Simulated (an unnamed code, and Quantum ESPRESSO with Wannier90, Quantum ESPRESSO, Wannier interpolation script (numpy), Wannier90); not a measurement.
## Do two codes agree on the Hall response of 1 ML Co on Re(0001), fcc site, 1 substrate layers?

The same cell of 1 ML Co on Re(0001), fcc site, 1 substrate layers goes through two programs. Which numbers are robust?

Program: unnamed code, and Quantum ESPRESSO with Wannier90. Level of theory: PBEsol, plane waves, spinors with spin–orbit coupling; Wannier interpolation. Results are calculated unless marked as measured.

Report form: the programs' logs are mostly left out.

## Step 1: Starting point

The cell holds 2 atoms: 1 Re and 1 Co. Its edges and angles: a = 2.761 Å, b = 2.761 Å, c = 16.092 Å, α = 90.0°, β = 90.0°, γ = 120.0°. pseudomorphic film on the measured substrate lattice, hard-sphere layer spacings, unrelaxed, 14 A of vacuum. Vacuum lies along c.

 

## Step 2: The state with spin–orbit coupling, the unnamed code

Without spin–orbit coupling the anomalous Hall conductivity of a collinear magnet vanishes, so the run uses two-component states. It also sets the energy scale for the windows of the Wannier step. With the coupling on, the direction of the moments lowers the symmetry and decides which components may be finite. A path through the zone is solved too, as a test for the model.

Starting order: parallel moments, majority spin along (0.00, 0.00, 1.00).

Input file input.yaml:

```yaml
crystal:
  lattice:
    - [2.7608, 0.0, 0.0]
    - [-1.3804, 2.390923, 0.0]
    - [0.0, 0.0, 16.092446]
  atoms:
    - { symbol: Re, position: [0.0, 0.0, 0.434987] }
    - { symbol: Co, position: [0.666667, 0.333333, 0.565013], spin: 2.0, spin_axis: [0.0, 0.0, 1.0] }
kpoints:
  mp_grid: { grid: [9, 9, 1] }
  band_path:
    path:
      - [0.0, 0.0, 0.0]
      - [0.4999999949, 6.8e-09, 0.0]
      - [0.3333333299, 0.3333333436, 0.0]
      - [0.0, 0.0, 0.0]
    npoints: 15
scf:
  occupations: { method: fermi_dirac, width: 0.05 }
  n_extra_bands: 22
  max_iter: 120
hamiltonian:
  xc: pbesol
  pseudopotentials: { kind: nc_fr }
magnetization:
  noncollinear: true
  spin_orbit: true
basis:
  ecutwfc: 1040.0
  xc_grid: 4
output:
  write_bands: true
  eigenvalues: true
checkpoint:
  write: ck
```

Launch:

```
> dft run input.yaml --threads 2 --pin off --max-ram 6144MiB --backend cpu --events-out ev --progress --plain --runs-dir out
```

It took 3.3 min on 2 threads of Arm Neoverse V2, shared host; peak memory 1.7 GiB.

Read from the output:

```
Fermi energy  : 1.603 eV
magnetization : 1.326 μB
```

The run ends ferromagnetic, in the typed pattern.

The cutoff lies under the one recommended for these potentials, to save time; total energies need not be converged at it.

## Step 3: Overlaps and projections

The dense sums are done on a tight-binding model made from this coarse mesh. The frozen window covers the Fermi energy, where the model has to be best; the outer window reaches high to give the trial orbitals states to project on.

Trial orbitals: Re 6s, Re 6p, Re 5d, Co 4s, Co 4p and Co 3d (36 spinor functions). The windows are counted from the Fermi energy of the run before: outer to 38.0 eV above it, frozen to 3.0 eV.

input.yaml, the sections that differ from step 2:

```yaml
kpoints:
  mp_grid: { grid: [9, 9, 1] }
checkpoint:
  read: ck
  post_process_only: true
output:
  wannier:
    kmesh: [6, 6, 1]
    projections:
      - { species: Re, l: s, shell: 6 }
      - { species: Re, l: p, shell: 6 }
      - { species: Re, l: d, shell: 5 }
      - { species: Co, l: s, shell: 4 }
      - { species: Co, l: p, shell: 4 }
      - { species: Co, l: d, shell: 3 }
    seedname: w
    disentanglement: { window: [-6.34, 39.6], frozen_window: [-6.34, 4.6] }
# crystal, scf, hamiltonian, magnetization, basis: as in step 2
```

Run time: 9.9 min. Hardware: 2 threads; peak memory 3.2 GiB.

The run warns that some states missed the solver's threshold; the test on the path below shows whether that reached the model.

The run wrote the overlaps, projections and energies for the next step.

## Step 4: Sums over the zone

Now the model is summed over the zone. Several meshes show the convergence; the finer ones use the symmetry of the state to skip equivalent points.

A script picks the subspace from the projections, lowers the spread by a short descent, and takes spin and orbital operators from the orthonormalised projections. Pairs of states closer than 0.02 eV are damped in the spin and orbital sums (the key broadening serves the optics alone). Meshes are rounded to multiples of the Wannier mesh, and the results are averaged over the point group, which imposes its zeros and equalities. The tops of the windows are set anew from the energies on the Wannier mesh. The cell holds 16.1 Å along the normal, vacuum included. Logs give S/cm of that cell; tables and results give the sheet's conductance, and components with a current or field along the normal have no meaning. The axis is that of the majority spin, which the programs print as a positive magnetization.

Input file berry.in:

```
seed = w
model = projections
fermi_energy = 1.60341
temperature = 100
threads = 2
electrons = 16
moments = -0.000 0.000 -0.078  0.000 0.000 1.427
meshes = 66 66 1  144 144 1  216 216 1
reduce_mesh = true
outer_window = -6.34 39.57
frozen_window = -6.34 4.60
subspace_iterations = 15
spread_steps = 150
start = atomic
broadening = 0.05
plane = -0.5 -0.5 -0.0  1 0 0  0 1 0
plane_points = 61
node_window = 0.2
node_mesh = 14
tight_binding_limit = true
bands_file = bands.tsv
path = 0 0 0  0.49999999 6.8e-09 0  0.33333333 0.33333334 0  0 0 0
check_window = 1.5
```

Launch:

```
> python berry.py berry.in
```

Elapsed: 43 s, on 2 threads; peak memory 0.61 GiB; 67 s of CPU time.

Counting electrons on the dense mesh moves the Fermi energy by +20 meV from the typed one; the mesh and smearing of the self-consistent run and the miss of the model all enter. All sums of the script use the moved value.

The model follows the run's bands within 1.5 eV of the Fermi energy to 17 meV r.m.s. and 94 meV at worst, inside the 50 and 400 meV that were set as limits.

On the meshes from coarse to fine the Hall conductance at 100 K reads 0.069, 0.008 and 0.004 e²/h. The value is small, and the last step changes it by about 0.004.

On the meshes from coarse to fine the spin Hall component z:xy at 100 K reads -0.368, -0.312 and -0.309 (hbar/e) e²/h. The last step changes it by about 1 %.

T = 100 K, mesh [216, 216, 1]. Table of anomalous Hall conductivity, xy by shift of the Fermi energy, zero at the neutral filling:

```csv
shift of the Fermi energy (eV),"anomalous Hall conductivity, xy (e²/h)"
-1.50,2.49
-1.35,0.518
-1.20,-1.05
-1.05,-2.29
-0.95,-4.10
-0.80,-2.15
-0.65,2.17
-0.50,-0.027
-0.35,-0.218
-0.20,0.452
-0.05,-0.194
0.00,0.004
0.05,0.006
0.20,0.27
0.35,2.10
0.50,0.562
0.65,1.65
0.80,-0.432
0.95,-0.976
1.05,-0.605
1.20,0.414
1.35,-0.645
1.50,0.911
```

T = 100 K, mesh [216, 216, 1]. Spin Hall conductivity, z:xy against shift of the Fermi energy, zero at the neutral filling:

shift of the Fermi energy (eV), spin Hall conductivity, z:xy ((hbar/e) e²/h) and a bar from the least value:
```
    -1.50      -0.06 ##################
    -1.40       0.18 #####################
    -1.30       0.22 ######################
    -1.20       0.21 ######################
    -1.10       0.57 ##########################
    -1.00      -0.48 #############
    -0.90      -1.55 
    -0.80      -0.41 ##############
    -0.65       0.89 ##############################
    -0.55       0.03 ###################
    -0.45      -1.31 ###
    -0.35      -0.86 ########
    -0.25      -0.72 ##########
    -0.15      -0.62 ###########
    -0.05      -0.32 ###############
     0.00      -0.31 ###############
     0.05      -0.34 ###############
     0.15      -0.60 ############
     0.25      -1.32 ###
     0.35      -0.14 #################
     0.45      -0.03 ###################
     0.55       0.09 ####################
     0.65       0.02 ###################
     0.80      -0.04 ###################
     0.90       0.17 #####################
     1.00      -0.15 #################
     1.10       0.84 #############################
     1.20       0.89 ##############################
     1.30       0.29 #######################
     1.40       0.19 #####################
     1.50       0.50 #########################
```

## Step 5: SCF on spinors, Quantum ESPRESSO

The second program starts from the same cell and the same pattern of moments (typed as fractions of the valence charge, somewhat larger).

Starting order: parallel moments, majority spin along (0.00, 0.00, 1.00).

Input file scf.in:

```
&control
  calculation = 'scf', prefix = 'w', outdir = './tmp', pseudo_dir = './pseudo'
/
&system
  ibrav = 0, nat = 2, ntyp = 2
  ecutwfc = 82
  occupations = 'smearing', smearing = 'mv', degauss = 0.009996
  nbnd = 55
  noncolin = .true., lspinorb = .true.
  starting_magnetization(2) = 0.176, angle1(2) = 0.0000, angle2(2) = 0.0000
/
&electrons
  conv_thr = 1e-09, mixing_beta = 0.4, mixing_mode = 'plain', electron_maxstep = 100
/
CELL_PARAMETERS angstrom
 2.76080000 0.00000000 0.00000000
 -1.38040000 2.39092300 0.00000000
 0.00000000 0.00000000 16.09244600
ATOMIC_SPECIES
 Re 1.0 Re.upf
 Co 1.0 Co.upf
ATOMIC_POSITIONS crystal
 Re 0.00000000 0.00000000 0.43498700
 Co 0.66666700 0.33333300 0.56501300
K_POINTS automatic
 6 6 1 0 0 0
```

Launch:

```
> OMP_NUM_THREADS=1 mpirun -n 2 pw.x -nk 2 -in scf.in > scf.out
```

Numbers from this step:

| Property | Result |
| --- | --- |
| Fermi energy | 1.629 eV |
| magnetization | 0, 0, 1.3 μB |
| absolute magnetization | 1.83 μB |

The run ends ferromagnetic, in the typed pattern.

## Step 6: States on the Wannier mesh

This interface needs every point of a uniform mesh, without symmetry, and many empty states for the outer window.

Input file nscf.in:

```
&control
  calculation = 'nscf', prefix = 'w', outdir = './tmp', pseudo_dir = './pseudo', verbosity = 'low'
/
&system
  ibrav = 0, nat = 2, ntyp = 2
  ecutwfc = 82
  occupations = 'smearing', smearing = 'mv', degauss = 0.009996
  nbnd = 176
  noncolin = .true., lspinorb = .true.
  starting_magnetization(2) = 0.176, angle1(2) = 0.0000, angle2(2) = 0.0000
  nosym = .true., noinv = .true.
/
&electrons
  conv_thr = 1e-09, mixing_beta = 0.4, mixing_mode = 'plain', electron_maxstep = 100, diago_full_acc = .true.
/
CELL_PARAMETERS angstrom
 2.76080000 0.00000000 0.00000000
 -1.38040000 2.39092300 0.00000000
 0.00000000 0.00000000 16.09244600
ATOMIC_SPECIES
 Re 1.0 Re.upf
 Co 1.0 Co.upf
ATOMIC_POSITIONS crystal
 Re 0.00000000 0.00000000 0.43498700
 Co 0.66666700 0.33333300 0.56501300
K_POINTS crystal
36
 0.0000000000 0.0000000000 0.0000000000 0.02777778
 0.0000000000 0.1666666667 0.0000000000 0.02777778
 0.0000000000 0.3333333333 0.0000000000 0.02777778
 ... (the rest of the uniform mesh)
```

Launch:

```
> OMP_NUM_THREADS=1 mpirun -n 2 pw.x -nk 2 -in nscf.in > nscf.out
```

## Step 7: Overlaps, projections and spin matrices

Overlaps between neighbouring points give spreads and the position operator; the spin matrices serve the spin current.

Input file pw2wan.in:

```
&inputpp
  outdir = './tmp', prefix = 'w', seedname = 'w'
  write_mmn = .true., write_amn = .true., write_spn = .true., spn_formatted = .true.
/
```

Launch:

```
> OMP_NUM_THREADS=1 mpirun -n 2 pw2wannier90.x -in pw2wan.in > pw2wannier90.out
```

## Step 8: Wannier90

The subspace is chosen for smoothness across the zone with the frozen states kept; with no localisation steps the functions are the projections of the trial orbitals on that subspace.

Input file w.win:

```
num_wann = 36
num_bands = 160
exclude_bands = 1-16
dis_win_max = 41.0
dis_froz_max = 4.63
dis_num_iter = 40
dis_conv_tol = 1e-7
dis_mix_ratio = 0.8
num_iter = 0
conv_tol = 1e-6
conv_window = 4
num_print_cycles = 50
guiding_centres = true
spinors = true
spn_formatted = true
write_u_matrices = true
begin projections
f=0.000000,0.000000,0.434987:s;p;d
f=0.666667,0.333333,0.565013:s;p;d
end projections
begin unit_cell_cart
ang
 2.76080000 0.00000000 0.00000000
 -1.38040000 2.39092300 0.00000000
 0.00000000 0.00000000 16.09244600
end unit_cell_cart
begin atoms_frac
Re 0.00000000 0.00000000 0.43498700
Co 0.66666700 0.33333300 0.56501300
end atoms_frac
mp_grid = 6 6 1
begin kpoints
 0.0000000000 0.0000000000 0.0000000000
 0.0000000000 0.1666666667 0.0000000000
 0.0000000000 0.3333333333 0.0000000000
 ... (the rest of the uniform mesh)
end kpoints
```

Launch:

```
> OMP_NUM_THREADS=1 mpirun -n 2 wannier90.x w > wannier90.out
```

Wannier90's subspace iteration was stopped at its cap, which is common practice; the check of the interpolation is the first test of the model.

Read from the output:

| Item | Value |
| --- | --- |
| gauge-invariant spread | 28.73 Å² |
| diagonal spread | 0.04647 Å² |
| off-diagonal spread | 21.34 Å² |
| total spread | 50.12 Å² |

Interpolated by postw90 (geninterp) along a path through the zone, the model misses the run's bands near the Fermi energy by 6.7 meV r.m.s. (60 meV at most).

## Step 9: Sums over the zone

The same sums are made on Wannier90's model.

A script takes Wannier90's subspace and gauge as they are, with no iterations of its own, and reads the exact spin matrices. Pairs of states closer than 0.02 eV are damped in the spin and orbital sums (the key broadening serves the optics alone). Meshes are rounded to multiples of the Wannier mesh, and the results are averaged over the point group, which imposes its zeros and equalities. The key l_leaves_out drops the listed p shells from the orbital operator. The cell holds 16.1 Å along the normal, vacuum included. Logs give S/cm of that cell; tables and results give the sheet's conductance, and components with a current or field along the normal have no meaning. The axis is that of the majority spin, which the programs print as a positive magnetization.

Input file berry.in:

```
seed = w
model = wannier90
reduce_mesh = true
fermi_energy = 1.62951
temperature = 100
threads = 2
electrons = 16
moments = 0.000 0.000 -0.132  -0.000 0.000 1.523
meshes = 66 66 1  144 144 1  216 216 1
outer_window = -6.39 41.0
frozen_window = -6.39 4.63
l_leaves_out = 2 5  # p shells of the metals
broadening = 0.05
plane = -0.5 -0.5 -0.0  1 0 0  0 1 0
plane_points = 61
node_window = 0.2
node_mesh = 14
```

Launch:

```
> python berry.py berry.in
```

It took 28 s on 2 threads; peak memory 0.59 GiB.

Counting electrons on the dense mesh moves the Fermi energy by -45 meV from the typed one; the mesh and smearing of the self-consistent run and the miss of the model all enter. All sums of the script use the moved value.

The model follows the run's bands within 1.5 eV of the Fermi energy to 6.7 meV r.m.s. and 60 meV at worst, inside the 50 and 400 meV that were set as limits.

On the meshes from coarse to fine the Hall conductance at 100 K reads -0.113, -0.101 and -0.095 e²/h. The value is small, and the last step changes it by about 0.006.

On the meshes from coarse to fine the spin Hall component z:xy at 100 K reads -0.388, -0.398 and -0.400 (hbar/e) e²/h. The last step changes it by under 1 %, so at the Fermi energy the sum has settled for this model.

## Step 10: The two chains compared

Potentials: norm-conserving in the unnamed code, norm-conserving in Quantum ESPRESSO (the same PseudoDojo files). Cutoffs 1040 and 1115.7 eV, self-consistent meshes 9×9×1 and 6×6×1, smearing 0.05 and 0.136 eV.

| quantity | unnamed code | Quantum ESPRESSO |
| --- | --- | --- |
| Hall conductivity, xy (e²/h) | 0.004 | -0.095 |
| spin Hall conductivity ((hbar/e) e²/h) | -0.309 | -0.4 |
| miss along the path near the Fermi energy, r.m.s. (eV) | 0.01735 | 0.0067 |

The runs together. Table of anomalous Hall conductivity by shift of the Fermi energy, zero at the neutral filling:

| shift of the Fermi energy (eV) | unnamed code (e²/h) | Quantum ESPRESSO (e²/h) |
| --- | --- | --- |
| -1.50 | 2.49 | 2.02 |
| -1.35 | 0.518 | 0.339 |
| -1.20 | -1.05 | -1.21 |
| -1.05 | -2.29 | -1.96 |
| -0.95 | -4.10 | -4.89 |
| -0.80 | -2.15 | -0.195 |
| -0.65 | 2.17 | 1.51 |
| -0.50 | -0.027 | -0.69 |
| -0.35 | -0.218 | -0.282 |
| -0.20 | 0.452 | 0.602 |
| -0.05 | -0.194 | -0.149 |
| 0.00 | 0.004 | -0.095 |
| 0.05 | 0.006 | -0.113 |
| 0.20 | 0.27 | -0.435 |
| 0.35 | 2.10 | 2.15 |
| 0.50 | 0.562 | 0.361 |
| 0.65 | 1.65 | 1.33 |
| 0.80 | -0.432 | -0.719 |
| 0.95 | -0.976 | -0.834 |
| 1.05 | -0.605 | -0.525 |
| 1.20 | 0.414 | 0.295 |
| 1.35 | -0.645 | -1.26 |
| 1.50 | 0.911 | -0.278 |

## Step 11: Outcome

```json
{"Hall conductivity, xy, the unnamed code": "0.004 e²/h", "Hall conductivity, xy, Quantum ESPRESSO": "-0.095 e²/h", "spin Hall conductivity, the unnamed code": "-0.309 (hbar/e) e²/h", "spin Hall conductivity, Quantum ESPRESSO": "-0.4 (hbar/e) e²/h"}
```

What this shows: The Hall conductivities, 0.004 and -0.095, differ by 104 % of the larger, more than the last mesh step of either sum. The cause can lie in the models or in the self-consistent states themselves; these runs don't tell which. The spin Hall conductivities, -0.309 and -0.4, differ by 23 % of the larger, more than the last mesh step of either sum. The cause can lie in the models or in the self-consistent states themselves; these runs don't tell which. In doubt for the unnamed code: the Hall value (on a common mesh another Wannier model of this state gives 0.108 against 0.00839 for one component) and the spin Hall value (on a common mesh another Wannier model of this state gives -0.516 against -0.312 for one component). A shift of the Fermi energy by ±0.1 eV moves the largest component of the unnamed-code model between -0.194 and 0.006 e²/h, so doping, disorder or another functional can change it much. In doubt for Quantum ESPRESSO: the Hall value (on a common mesh the model from a second program gives 0.00429 against -0.0947 for one component). Over the scan the two curves (xy) lie furthest apart at a shift of -0.75 eV (-0.887 against 1.22), which is 30 % of the larger curve's peak. Both models are summed by one script on like meshes, so this tests the states and the Wannier functions, not the sum. The spin operators differ too: projected for the unnamed code, exact for Quantum ESPRESSO. The self-consistent runs give net moments of 1.33 and 1.30 μB a cell. In the results only the spin Hall component with the spin along the moments is given; where spin–orbit splittings are small, it also hangs on the damping of close pairs (0.02 eV here). Only the intrinsic part is computed; wherever there are carriers, scattering adds side-jump and skew parts of either sign. The typed magnetic state was kept; it was not shown to be the lowest, and a real sample may order otherwise. The atoms were not relaxed.

[Logs and program files are shortened in this print: banners, set-up blocks, solver, clock and traceback lines can be left out without a mark of their own.]

[Logs are printed without paths, hosts, clocks, repeated set-up lines and the standing remarks that a program may print on its own settings, such as how far it seeks lower states.]

[Hosts, paths, dates, database ids (printed as entryN), source tags and the programs' standing remarks are cut or masked in the printed files.]

[Where a cell is said to come from a database of computed structures, the database is the Materials Project.]

[Lattice constants of own cells that a recipe calls measured were typed without a cited source.]

[This study's Quantum ESPRESSO runs used version 7.5.]
